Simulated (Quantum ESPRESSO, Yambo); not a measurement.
BP (honeycomb monolayer), treated twice.

The cell holds 2 atoms: 1 B and 1 P. Cell: a = 3.213 Å, b = 3.213 Å, c = 14.000 Å, α = 90.0°, β = 90.0°, γ = 120.0°. Vacuum lies along c.

```
B P
1.0
     3.21299    0.00000    0.00000
    -1.60649    2.78253    0.00000
     0.00000    0.00000   14.00000
B P
1 1
Direct
  0.33333 0.66667 0.50000
  0.66667 0.33333 0.50000
```

The structure was relaxed with PBE. The runs that relaxed it are not among those shown.

The first (Yambo, G0W0 on PBE, norm-conserving files, 6×6×1 mesh, 62 bands, screening to 129.3 eV, Godby-Needs plasmon pole) moved the gap on the mesh from 0.90 eV to 1.85 eV.

What gap does the second give (Yambo, evGW0 on PBE, norm-conserving files, 6×6×1 mesh, 62 bands, screening to 129.3 eV, Godby-Needs plasmon pole, carried to self-consistency)?

2.11 eV, that is +0.27 eV from the first. Updating the levels in G widens the gap a little.

Measured cost of this study's runs, whether or not they are used above (PBE, BP, 2 atoms, cutoff 68 Ry), all on 8 MPI ranks of Arm Neoverse V1, shared host:

| program | run | k-mesh | bands | wall time |
| --- | --- | --- | --- | --- |
| Quantum ESPRESSO's pw.x | SCF | 12×12×1 | – | 4.8 s |
| Quantum ESPRESSO's pw.x | states at fixed density | 6×6×1 | 62 | 3.9 s |

Each time is that of one step. Some steps read the files of earlier runs, which need not all be listed here.

[Paths, hosts, dates, memory and timing lines, banners, echoed tables and standing remarks are left out of the program output.]

[Logs are printed without paths, hosts, clocks, repeated set-up lines and the standing remarks that a program may print on its own settings, such as how far it seeks lower states.]

[Runs of the session that timed out or met a known fault of the program may be left out.]

[Hosts, paths, dates, database ids (printed as entryN), source tags and the programs' standing remarks are cut or masked in the printed files.]

[This study's Quantum ESPRESSO runs used version 7.5.]
